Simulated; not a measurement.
# Simulated STM of W(100)-c(2x2)-S, hollow site, part 2 of 2

Wanted: filled- and empty-state images of W(100)-c(2x2)-S, hollow site.

Plane-wave DFT, PBEsol, built-in PAW (the session's first sound run).

So far, work function, upper face (eV): step 2 (relaxing the slab) 3.96; step 3 (band densities for the images) 3.92.

**5. The same run with other settings: efield.ramp_width = 0.15**

Another changed input: it repeats the earlier run that gave the images with efield.ramp_width from 0.06 to 0.15; its output block differs too.

Contents of input.yaml:

```yaml
crystal:
  lattice:
    - [4.4689148571, 0.0, 0.0]
    - [0.0, 4.4689148571, 0.0]
    - [0.0, 0.0, 24.8760385599]
  atoms:
    - { symbol: W, position: [0.0, 0.0, 0.3416942766] }
    - { symbol: W, position: [0.5, 0.5, 0.3416942766] }
    - { symbol: W, position: [0.0, 0.5, 0.4052092127] }
    - { symbol: W, position: [0.5, 0.0, 0.4052092127] }
    - { symbol: W, position: [0.0, 0.0, 0.4673095614] }
    - { symbol: W, position: [0.5, 0.5, 0.4673095614] }
    - { symbol: W, position: [0.0, 0.5, 0.5319616324] }
    - { symbol: W, position: [0.5, 0.0, 0.5295303137] }
    - { symbol: W, position: [0.0, 0.0, 0.591417512] }
    - { symbol: W, position: [0.5, 0.5, 0.591417512] }
    - { symbol: S, position: [0.5, 0.0, 0.6345999085] }
kpoints:
  mp_grid: { grid: [14, 14, 1] }
hamiltonian:
  xc: pbesol
scf:
  occupations: { method: fermi_dirac, width: 0.05 }
  convergence: { dr2_threshold: 1.0e-09 }
  n_extra_bands: 23
efield:
  axis: 3
  dipole_correction: true
  ramp_position: 0.97
  ramp_width: 0.15
output:
  band_densities: [{ e_range: [-0.5, 0] }, { e_range: [0, 0.5] }]
  write_potential: true
  write_density: true
  volumetric_format: npy
```

Started as:

```console
> dft run input.yaml --threads 4 --pin off --max-ram 6144MiB --backend cpu --events-out ev --progress --plain --runs-dir out
```

It took 19 s on 4 threads of AMD EPYC 9R45, shared host; peak memory 2.5 GiB; 75 s of CPU time.

This step gave:

```
dipole along the normal        : 0.05421 e·Å
step between the vacuum levels : -0.4906 eV
```

Tip height over the top atom over a1 and a2. Constant current at the density 3.249e-05 e/Å^3, sample bias -0.5 V.

Ten even steps from '_' (2.64 Å) to '@' (3.26 Å), each cell a mean:
```
++++++++++****####%%%%@@@@@@@@@@@@@@@@@@%%%%####****++++++++
====++++++****####%%%%%%@@@@@@@@@@@@@@%%%%%%####****++++++==
========++++****####%%%%%%@@@@@@@@@@%%%%%%####****++++======
----======++++****######%%%%%%%%%%%%%%######****++++======--
--------======++++****######%%%%%%######****++++======------
::::::------====++++******##########******++++====------::::
....::::::----====++++++**************++++++====----::::::..
........::::::--======++++++******++++++======--::::::......
______......::::--======++++++++++++++======--::::......____
________....::::----======++++++++++======----::::....______
________....::::----========++++++========----::::....______
________....::::----======++++++++++======----::::....______
________....::::----====++++++++++++++====----::::....______
__........::::----====++++++++++++++++++====----::::........
......::::::----====++++**************++++====----::::::....
::::::::----====++++++******######******++++++====----::::::
----------====++++****##################****++++====--------
------======++++****####%%%%%%%%%%%%%%####****++++======----
========++++++****####%%%%%%@@@@@@%%%%%%####****++++++======
======++++++****####%%%%@@@@@@@@@@@@@@%%%%####****++++++====
++++++++++****####%%%%@@@@@@@@@@@@@@@@@@%%%%####****++++++++
++++++++++****####%%%%@@@@@@@@@@@@@@@@@@%%%%####****++++++++
```
Columns: a1 from 0 to 0.967; rows upwards: a2 from 0 to 0.967.

Tip height over the top atom over a1 and a2. Constant current at the density 5.375e-05 e/Å^3, sample bias +0.5 V.

Ten even steps from '0' (2.75 Å) to '9' (3.11 Å), each cell a mean:
```
888888888889999999998888888888
888887777888999999988877778888
777777777788899999888777777777
666666666777888888877766666666
555555556677788888777665555555
444444455667788888776655444444
333333445667788888776654433333
122223345667788888776654332222
011122345667888888876654322111
000112345667888888876654321100
000112345677888888877654321100
000112345677888888877654321100
001122345667888888876654322110
111223345667788888776654332211
222333445667788888776654433322
444444455667788888776655444444
555555556677788888777665555555
666666666777888888877766666666
777777777778889998887777777777
888877777888999999988877777888
888888888889999999998888888888
888888888889999999998888888888
```
Columns: a1 from 0 to 0.967; rows upwards: a2 from 0 to 0.967.

```
                                    quantity  this run  earlier run  difference
              work function, upper face (eV)     3.923        3.923      3.0e-4
              work function, lower face (eV)     4.414        4.414     -7.8e-4
               dipole along the normal (e·Å)   0.05421      0.05427     -6.3e-5
              decay constant at -0.5 V (Å⁻¹)     1.284        1.284      2.3e-5
corrugation at -0.5 V, setpoint from 3 Å (Å)    0.6256       0.6256     -1.3e-6
              decay constant at +0.5 V (Å⁻¹)     1.268        1.268      2.0e-5
corrugation at +0.5 V, setpoint from 3 Å (Å)    0.3677       0.3677      2.8e-6
```

Nothing in the table moves by 0.01 in its unit (for the dipole 0.5 % and 5e-5 e·Å).

**6. What came out**

| Property | Result |
| --- | --- |
| work function | 3.92 eV |
| filled states, sample bias -0.1 V, setpoint the mean density at 3 Å | corrugation 0.91 Å, highest over S |
| filled states, sample bias -0.1 V, setpoint the mean density at 4.5 Å | corrugation 0.50 Å, highest over S |
| filled states, sample bias -0.5 V, setpoint the mean density at 3 Å | corrugation 0.63 Å, highest over S |
| filled states, sample bias -0.5 V, setpoint the mean density at 4.5 Å | corrugation 0.32 Å, highest over S |
| filled states, sample bias -1 V, setpoint the mean density at 3 Å | corrugation 0.63 Å, highest over S |
| filled states, sample bias -1 V, setpoint the mean density at 4.5 Å | corrugation 0.37 Å, highest over S |
| empty states, sample bias +0.1 V, setpoint the mean density at 3 Å | corrugation 0.27 Å, highest over W |
| empty states, sample bias +0.1 V, setpoint the mean density at 4.5 Å | corrugation 0.17 Å, highest over W |
| empty states, sample bias +0.5 V, setpoint the mean density at 3 Å | corrugation 0.37 Å, highest over S |
| empty states, sample bias +0.5 V, setpoint the mean density at 4.5 Å | corrugation 0.11 Å, highest over W |
| empty states, sample bias +1 V, setpoint the mean density at 3 Å | corrugation 0.31 Å, highest over S |
| empty states, sample bias +1 V, setpoint the mean density at 4.5 Å | corrugation 0.032 Å, highest over W |

The bright spots lie over S in the filled states and over W or, by bias and height, over S in the empty states, with corrugations from 0.032 to 0.91 Å. Between 3 and 5 Å the density falls as exp(−2κz) with κ from 1.16 to 1.32 Å⁻¹, so the current drops by a factor of 10 to 14 per ångström. Windows of 0.1 eV or less hold few states of the mesh, so their images are sensitive to sampling. The Tersoff-Hamann model takes an s-wave tip and leaves out forces between tip and sample. The in-plane cell was held at the value typed in, not relaxed. Spin-orbit coupling is left out, which matters for the bands of elements this heavy.

[Logs are printed without paths, hosts, clocks, repeated set-up lines and the standing remarks that a program may print on its own settings, such as how far it seeks lower states.]

[Hosts, paths, dates, database ids (printed as entryN), source tags and the programs' standing remarks are cut or masked in the printed files.]
